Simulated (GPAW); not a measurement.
# A Ru chain with two Pd atoms in line: relaxation, then transmission at several levels

Aim: the conductance of a Ru chain with two Pd atoms in line after relaxation, and whether geometry, basis or functional moves it most.

Program: GPAW 26.7.0. Level of theory: GPAW LCAO, PAW setups; relaxation of the junction within the symmetry of its start, lead ends held, in the first sound run; inputs show where later runs differ. Results are calculated unless marked as measured.

### Step 1. The starting structure

The cell holds 18 atoms: 16 Ru and 2 Pd. Its edges and angles: a = 9.000 Å, b = 9.000 Å, c = 41.000 Å, α = 90.0°, β = 90.0°, γ = 90.0°. Regions: left lead, 8 atoms (8 Ru); channel, 2 atoms (2 Pd); right lead, 8 atoms (8 Ru). Vacuum lies along a and b. The structure is stacked along c, and the current runs across the ab planes.

### Step 2. Relaxation

Transmission follows bond lengths closely, so the atoms between the held lead ends are relaxed first, within whatever symmetry the start has.

run.py

```python
import json
from ase import Atoms
from ase.constraints import FixAtoms
from ase.optimize import BFGS
from gpaw import GPAW, FermiDirac

device = Atoms(
    ['Ru', 'Ru', 'Ru', 'Ru', 'Ru', 'Ru', 'Ru', 'Ru', 'Pd', 'Pd', 'Ru', 'Ru', 'Ru', 'Ru', 'Ru', 'Ru', 'Ru', 'Ru'],
    positions=[
        [4.50000, 4.50000, 1.12500],
        [4.50000, 4.50000, 3.37500],
        [4.50000, 4.50000, 5.62500],
        [4.50000, 4.50000, 7.87500],
        [4.50000, 4.50000, 10.12500],
        [4.50000, 4.50000, 12.37500],
        [4.50000, 4.50000, 14.62500],
        [4.50000, 4.50000, 16.87500],
        [4.50000, 4.50000, 19.25000],
        [4.50000, 4.50000, 21.75000],
        [4.50000, 4.50000, 24.12500],
        [4.50000, 4.50000, 26.37500],
        [4.50000, 4.50000, 28.62500],
        [4.50000, 4.50000, 30.87500],
        [4.50000, 4.50000, 33.12500],
        [4.50000, 4.50000, 35.37500],
        [4.50000, 4.50000, 37.62500],
        [4.50000, 4.50000, 39.87500]],
    cell=[[9.0, 0.0, 0.0], [0.0, 9.0, 0.0], [0.0, 0.0, 41.0]],
    pbc=True)

device.set_constraint(FixAtoms([0, 1, 2, 3, 4, 5, 6, 11, 12, 13, 14, 15, 16, 17]))
device.calc = GPAW(mode='lcao', basis='dzp', xc='PBE', h=0.18,
                   kpts={'size': (1, 1, 2), 'gamma': True},
                   symmetry={'tolerance': 1e-3, 'extra_ids': [1, 1, 1, 1, 1, 1, 1, 0, 0, 0, 0, 1, 1, 1, 1, 1, 1, 1]},
                   occupations=FermiDirac(0.1), maxiter=250,
                   mixer=dict(beta=0.1, nmaxold=8, weight=100.0),
                   convergence=dict(density=0.0001), txt='relax.txt')
path = []
opt = BFGS(device, maxstep=0.15)
opt.attach(lambda: path.append((device.get_potential_energy(), device.positions.tolist(), device.get_forces().tolist())))
relaxed = bool(opt.run(fmax=0.05, steps=50))
json.dump(dict(relaxed=relaxed, path=path, positions=device.positions.tolist(), moments=device.get_magnetic_moments().tolist(),
               forces=device.get_forces(apply_constraint=False).tolist()), open('result.json', 'w'))
```

Run with:

```sh
OMP_NUM_THREADS=1 OPENBLAS_NUM_THREADS=1 python run.py
```

Log:

```text
Step          Energy          fmax
BFGS:    0      -75.734709        1.996423
BFGS:    1      -75.834707        1.407669
BFGS:    2      -75.948334        0.570956
BFGS:    3      -75.958081        0.430855
BFGS:    4      -75.968681        0.145421
BFGS:    5      -75.972048        0.071378
BFGS:    6      -75.972720        0.010622
```

It took 18 min on 1 thread of Arm Neoverse V2, shared host; peak memory 2.2 GiB.

The steps of the relaxation:

```
step  energy less that of the first step (eV)  largest force (eV/Å)
   1                                   0.0000                1.9964
   2                                  -0.1074                1.4077
   3                                  -0.2405                0.5710
   4                                  -0.2492                0.4309
   5                                  -0.2605                0.1454
   6                                  -0.2655                0.0714
   7                                  -0.2677                0.0106
```

The atoms that moved most (Å):

```
atom     dx     dy      dz  length
Ru11  0.000  0.000   0.105   0.105
 Ru8  0.000  0.000  -0.105   0.105
 Pd9  0.000  0.000  -0.069   0.069
Pd10  0.000  0.000   0.069   0.069
```

The relaxation lowered the energy of the cell by 0.268 eV (energies extrapolated to zero smearing; the optimiser's log prints free energies). The largest force left on a free atom is 0.011 eV/Å.

### Step 3. GPAW, dzp

Localised orbitals split the wire into layers that couple to their neighbours alone, which is what the Green's function method needs; double zeta with polarisation is the usual level for numbers.

This step: GPAW LCAO, PAW setups; Landauer transmission from Green's functions with principal layers (ASE), zero bias (GPAW 26.7.0).

run.py

```python
import json
import numpy as np
from ase import Atoms
from ase.transport.calculators import TransportCalculator
from gpaw import GPAW, FermiDirac
from gpaw.lcao.tools import get_lcao_hamiltonian
from scipy.linalg import eigh

# The junction with lead layers at both ends, along the third cell vector
device = Atoms(
    ['Ru', 'Ru', 'Ru', 'Ru', 'Ru', 'Ru', 'Ru', 'Ru', 'Pd', 'Pd', 'Ru', 'Ru', 'Ru', 'Ru', 'Ru', 'Ru', 'Ru', 'Ru'],
    positions=[
        [4.50000, 4.50000, 1.12500],
        [4.50000, 4.50000, 3.37500],
        [4.50000, 4.50000, 5.62500],
        [4.50000, 4.50000, 7.87500],
        [4.50000, 4.50000, 10.12500],
        [4.50000, 4.50000, 12.37500],
        [4.50000, 4.50000, 14.62500],
        [4.50000, 4.50000, 16.77000],
        [4.50000, 4.50000, 19.18064],
        [4.50000, 4.50000, 21.81936],
        [4.50000, 4.50000, 24.23000],
        [4.50000, 4.50000, 26.37500],
        [4.50000, 4.50000, 28.62500],
        [4.50000, 4.50000, 30.87500],
        [4.50000, 4.50000, 33.12500],
        [4.50000, 4.50000, 35.37500],
        [4.50000, 4.50000, 37.62500],
        [4.50000, 4.50000, 39.87500]],
    cell=[[9.0, 0.0, 0.0], [0.0, 9.0, 0.0], [0.0, 0.0, 41.0]],
    pbc=True)

# One principal layer of the lead: the first 5 atoms of the device
lead = Atoms(
    ['Ru', 'Ru', 'Ru', 'Ru', 'Ru'],
    positions=[
        [4.50000, 4.50000, 1.12500],
        [4.50000, 4.50000, 3.37500],
        [4.50000, 4.50000, 5.62500],
        [4.50000, 4.50000, 7.87500],
        [4.50000, 4.50000, 10.12500]],
    cell=[[9.0, 0.0, 0.0], [0.0, 9.0, 0.0], [0.0, 0.0, 11.25]],
    pbc=True)

settings = dict(mode='lcao', basis='dzp', xc='PBE', h=0.2,
                occupations=FermiDirac(0.1), maxiter=250,
                mixer=dict(beta=0.1, nmaxold=8, weight=100.0),
                convergence=dict(density=0.0001))
energies = np.arange(-2, 2 + 1e-9, 0.025)
eta = 0.0001
n1, n2 = 1, 1
# k and -k transmit alike, so half of the mesh across the current serves
mesh = [(i, j) for i in range(n1) for j in range(n2) if (i, j) <= (-i % n1, -j % n2)]
weights = np.array([1 if (i, j) == (-i % n1, -j % n2) else 2 for i, j in mesh]) / (n1 * n2)

# [... helper functions left out ...]
fermi_lead = ground_state(lead, (1, 1, 10), 'lead.txt')
fermi_device = ground_state(device, (1, 1, 2), 'device.txt')
# [... loop over the mesh left out, but for ...]
        # Shift the lead onto the potential of the device's first layer
        shift = ((H[:, 0, 0] - H0[:, 0, 0]) / S0[0, 0]).real.mean()
# [...]
kT = 8.617333e-5 * 300
bias = [0.1, 0.2, 0.5, 1.0, 1.5, 2.0]
# [... integrals and printing left out ...]
```

Log:

```text
basis functions: device 518, principal layer 145
Fermi level: lead -3.4328 eV, device -3.4864 eV; lead shifted by -0.0104 eV
largest coupling past the next layer 2.00e-05 eV, largest misfit of the first layer 0.056 eV
  E-E_F (eV)   T (one spin)  [channel counts left out]
    -2.000    2.8216e+00
    -1.975    2.8130e+00
    -1.950    2.8088e+00
    -1.925    2.8087e+00
    -1.900    2.8126e+00
    -1.875    2.8204e+00
    -1.850    2.8316e+00
    -1.825    2.8458e+00
    -1.800    2.8625e+00
    -1.775    2.8810e+00
    -1.750    2.9006e+00
    -1.725    2.9206e+00
    -1.700    2.9400e+00
    -1.675    2.9577e+00
    -1.650    2.9728e+00
    -1.625    2.9839e+00
[...]
1.825    1.1674e+00
     1.850    1.1659e+00
     1.875    1.1640e+00
     1.900    1.1615e+00
     1.925    1.1580e+00
     1.950    1.1534e+00
     1.975    1.1471e+00
     2.000    1.1385e+00
conductance at 300 K: 1.4159 G0 a cell; thermopower 1.55 uV/K
current from the zero-bias T(E) at 0.1 V: 10.967 uA
current from the zero-bias T(E) at 0.2 V: 21.91 uA
current from the zero-bias T(E) at 0.5 V: 54.257 uA
current from the zero-bias T(E) at 1.0 V: 104.36 uA
current from the zero-bias T(E) at 1.5 V: 151.32 uA
current from the zero-bias T(E) at 2.0 V: 218.37 uA
```

Run time: 5.4 min. Hardware: 1 thread; peak memory 1.6 GiB.

This step gave:

| Quantity | Value |
| --- | --- |
| conductance | 1.416 G₀ |
| largest coupling past the next principal layer | 2.00e-5 eV |
| largest misfit of the first principal layer | 0.05565 eV |
| shift that aligns the lead | -0.01041 eV |
| basis functions of the junction | 518 |
| basis functions of a principal layer | 145 |
| transmission at the Fermi level (one spin) | 1.417 |

One spin. Table of transmission, zone mean by energy, zero at the Fermi level:

```
energy (eV)  transmission, zone mean
     -2.000                     2.82
     -1.900                     2.81
     -1.800                     2.86
     -1.700                     2.94
     -1.600                     2.99
     -1.575                     2.99
     -1.500                     2.94
     -1.400                     2.76
     -1.300                     2.45
     -1.200                     1.98
     -1.100                     2.51
     -1.050                     3.57
     -1.000                     2.64
     -0.900                     3.11
     -0.875                     3.18
     -0.800                     1.45
     -0.700                     1.20
     -0.600                     1.16
     -0.500                     1.19
     -0.400                     1.28
     -0.300                     1.37
     -0.200                     1.43
     -0.125                     1.44
     -0.100                     1.44
      0.000                     1.42
      0.100                     1.38
      0.200                     1.34
      0.300                     1.31
      0.400                     1.27
      0.500                     1.25
      0.600                     1.22
      0.700                     1.21
      0.800                     1.19
      0.900                     1.19
      1.000                     1.19
      1.100                     1.19
      1.200                     1.19
      1.300                     1.19
      1.400                     1.19
      1.500                     1.18
      1.600                     1.18
      1.700                     1.17
      1.800                     1.17
      1.900                     1.16
      2.000                     1.14
```

Not self-consistent under bias; the bias window is split evenly. The current through one cell, from the zero-bias transmission by bias:

```
bias (V)  current through one cell, from the zero-bias transmission (μA)
   0.100                                                            11.0
   0.200                                                            21.9
   0.500                                                            54.3
   1.000                                                             104
   1.500                                                             151
   2.000                                                             218
```

Table of transmission of the three most open eigenchannels by energy, zero at the Fermi level:

```
energy (eV)  channel 1  channel 2  channel 3
     -2.000      0.977      0.923      0.923
     -1.900      0.986      0.913      0.913
     -1.800      0.994      0.934      0.934
     -1.700      0.999      0.971      0.971
     -1.600      0.997      0.997      0.996
     -1.500      0.982      0.982      0.981
     -1.400      0.947      0.906      0.906
     -1.300      0.884      0.783      0.783
     -1.200      0.647      0.647      0.616
     -1.100      0.617      0.526      0.526
     -1.000      0.594      0.575      0.570
     -0.900      0.897      0.884      0.557
     -0.800      0.519      0.304      0.304
     -0.700      0.483      0.265      0.265
     -0.600      0.467      0.238      0.238
     -0.500      0.518      0.232      0.218
     -0.400      0.649      0.218      0.202
     -0.300      0.800      0.190      0.190
     -0.200      0.908      0.179      0.179
     -0.100      0.963      0.168      0.168
      0.000      0.985      0.157      0.157
      0.100      0.992      0.145      0.145
      0.200      0.995      0.132      0.132
      0.300      0.996      0.120      0.120
      0.400      0.996      0.110      0.110
      0.500      0.996      0.101      0.101
      0.600      0.995     0.0943     0.0943
      0.700      0.994     0.0899     0.0899
      0.800      0.993     0.0876     0.0876
      0.900      0.993     0.0873     0.0873
      1.000      0.993     0.0883     0.0883
      1.100      0.993     0.0901     0.0901
      1.200      0.993     0.0919     0.0919
      1.300      0.993     0.0930     0.0930
      1.400      0.993     0.0929     0.0929
      1.500      0.993     0.0916     0.0916
      1.600      0.993     0.0897     0.0897
      1.700      0.997     0.0876     0.0876
      1.800      0.998     0.0854     0.0854
      1.900      0.999     0.0815     0.0815
      2.000      0.999     0.0698     0.0698
```

Couplings past the next layer reach 2.0e-5 eV, small enough to drop; the matrix elements of the cell's first layer differ from the bulk lead's by up to 0.056 eV. That layer keeps its own values in the calculation, and only beyond it is the lead taken as perfect. The Fermi levels of lead and junction count from different zeros of potential, one for each periodic cell; with both set to zero, the small remaining shift is what aligns them. By hand: G = 1.416 × 77.48 μS = 110 μS, a resistance of 9.11 kΩ; at 0.1 V a linear junction would pass 11.0 μA, and the integral over the bias window gives 11.0 μA.

### Step 4. Single-zeta polarised basis

The second zeta is dropped, the polarisation orbitals stay.

Edit run.py of step 3 so:

```diff
@@ -45,3 +45,3 @@
 
-settings = dict(mode='lcao', basis='dzp', xc='PBE', h=0.2,
+settings = dict(mode='lcao', basis='szp(dzp)', xc='PBE', h=0.2,
                 occupations=FermiDirac(0.1), maxiter=250,
```

Log:

```text
basis functions: device 286, principal layer 80
Fermi level: lead -3.4678 eV, device -3.5586 eV; lead shifted by -0.0138 eV
largest coupling past the next layer 2.01e-05 eV, largest misfit of the first layer 0.069 eV
  E-E_F (eV)   T (one spin)  [channel counts left out]
    -2.000    2.7818e+00
    -1.975    2.8000e+00
    -1.950    2.8211e+00
    -1.925    2.8444e+00
    -1.900    2.8690e+00
    -1.875    2.8939e+00
    -1.850    2.9179e+00
    -1.825    2.9399e+00
    -1.800    2.9584e+00
    -1.775    2.9718e+00
    -1.750    2.9787e+00
    -1.725    2.9775e+00
    -1.700    2.9668e+00
    -1.675    2.9456e+00
    -1.650    2.9131e+00
    -1.625    2.8690e+00
[...]
1.825    1.0879e+00
     1.850    1.0857e+00
     1.875    1.0829e+00
     1.900    1.0793e+00
     1.925    1.0745e+00
     1.950    1.0681e+00
     1.975    1.0594e+00
     2.000    1.0472e+00
conductance at 300 K: 1.2261 G0 a cell; thermopower -2.061 uV/K
current from the zero-bias T(E) at 0.1 V: 9.4858 uA
current from the zero-bias T(E) at 0.2 V: 18.888 uA
current from the zero-bias T(E) at 0.5 V: 45.881 uA
current from the zero-bias T(E) at 1.0 V: 85.728 uA
current from the zero-bias T(E) at 1.5 V: 122.16 uA
current from the zero-bias T(E) at 2.0 V: 161.16 uA
```

Run time: 2.9 min. Hardware: 1 thread; peak memory 1.6 GiB.

This step gave:

```
conductance                                    : 1.226 G₀
largest coupling past the next principal layer : 2.01e-5 eV
largest misfit of the first principal layer    : 0.06947 eV
shift that aligns the lead                     : -0.01377 eV
basis functions of the junction                : 286
basis functions of a principal layer           : 80
transmission at the Fermi level (one spin)     : 1.231
```

One spin. Transmission, zone mean against energy, zero at the Fermi level:

```
energy (eV)  transmission, zone mean
     -2.000                     2.78
     -1.800                     2.96
     -1.750                     2.98
     -1.600                     2.81
     -1.400                     2.10
     -1.200                     3.20
     -1.100                     2.93
     -1.000                     1.10
     -0.800                    0.752
     -0.600                    0.713
     -0.400                    0.820
     -0.200                     1.06
      0.000                     1.23
      0.100                     1.24
      0.200                     1.23
      0.400                     1.19
      0.600                     1.16
      0.800                     1.14
      1.000                     1.13
      1.200                     1.13
      1.400                     1.12
      1.600                     1.10
      1.800                     1.09
      2.000                     1.05
```

Not self-consistent under bias; the bias window is split evenly. Current through one cell, from the zero-bias transmission against bias:

```
bias (V)  current through one cell, from the zero-bias transmission (μA)
   0.100                                                            9.49
   0.200                                                            18.9
   0.500                                                            45.9
   1.000                                                            85.7
   1.500                                                             122
   2.000                                                             161
```

The transmission of the three most open eigenchannels by energy, zero at the Fermi level:

```
energy (eV)  channel 1  channel 2  channel 3
     -2.000      0.995      0.893      0.893
     -1.800      0.994      0.982      0.982
     -1.600      0.938      0.938      0.938
     -1.400      0.802      0.650      0.650
     -1.200      0.915      0.909      0.584
     -1.000      0.389      0.258      0.258
     -0.800      0.329      0.191      0.191
     -0.600      0.286      0.158      0.158
     -0.400      0.402      0.141      0.141
     -0.200      0.695      0.129      0.129
      0.000      0.918      0.115      0.115
      0.200      0.978     0.0972     0.0972
      0.400      0.991     0.0802     0.0802
      0.600      0.994     0.0684     0.0684
      0.800      0.994     0.0631     0.0631
      1.000      0.993     0.0625     0.0625
      1.200      0.992     0.0634     0.0634
      1.400      0.989     0.0611     0.0611
      1.600      0.985     0.0552     0.0552
      1.800      0.994     0.0480     0.0480
      2.000      0.997     0.0250     0.0250
```

The conductance, 1.23 G₀, lies 13 % below that of the dzp run.

### Step 5. GPAW, sz: basis = "sz(dzp)"

One function for each valence shell of the setup, as for a first survey of a large system.

Edit run.py of step 4 so:

```diff
@@ -45,3 +45,3 @@
 
-settings = dict(mode='lcao', basis='szp(dzp)', xc='PBE', h=0.2,
+settings = dict(mode='lcao', basis='sz(dzp)', xc='PBE', h=0.2,
                 occupations=FermiDirac(0.1), maxiter=250,
```

Log:

```text
basis functions: device 232, principal layer 65
Fermi level: lead -3.5085 eV, device -3.5937 eV; lead shifted by -0.0141 eV
largest coupling past the next layer 2.00e-05 eV, largest misfit of the first layer 0.075 eV
  E-E_F (eV)   T (one spin)  [channel counts left out]
    -2.000    2.8099e+00
    -1.975    2.8260e+00
    -1.950    2.8445e+00
[...]
1.975    1.0212e+00
     2.000    1.0099e+00
conductance at 300 K: 1.2342 G0 a cell; thermopower -1.551 uV/K
current from the zero-bias T(E) at 0.1 V: 9.5498 uA
current from the zero-bias T(E) at 0.2 V: 19.023 uA
current from the zero-bias T(E) at 0.5 V: 46.301 uA
current from the zero-bias T(E) at 1.0 V: 86.774 uA
current from the zero-bias T(E) at 1.5 V: 123.96 uA
current from the zero-bias T(E) at 2.0 V: 164.55 uA
```

Elapsed: 2.3 min, on 1 thread; peak memory 1.5 GiB.

Numbers from this step:

```
conductance                                    : 1.234 G₀
largest coupling past the next principal layer : 2.00e-5 eV
largest misfit of the first principal layer    : 0.07507 eV
shift that aligns the lead                     : -0.01406 eV
basis functions of the junction                : 232
basis functions of a principal layer           : 65
transmission at the Fermi level (one spin)     : 1.239
```

The conductance, 1.23 G₀, lies 13 % below that of the dzp run.

(Continued in part 2 of 2.)

[Logs are printed without paths, hosts, clocks, repeated set-up lines and the standing remarks that a program may print on its own settings, such as how far it seeks lower states.]

[Hosts, paths, dates, database ids (printed as entryN), source tags and the programs' standing remarks are cut or masked in the printed files.]
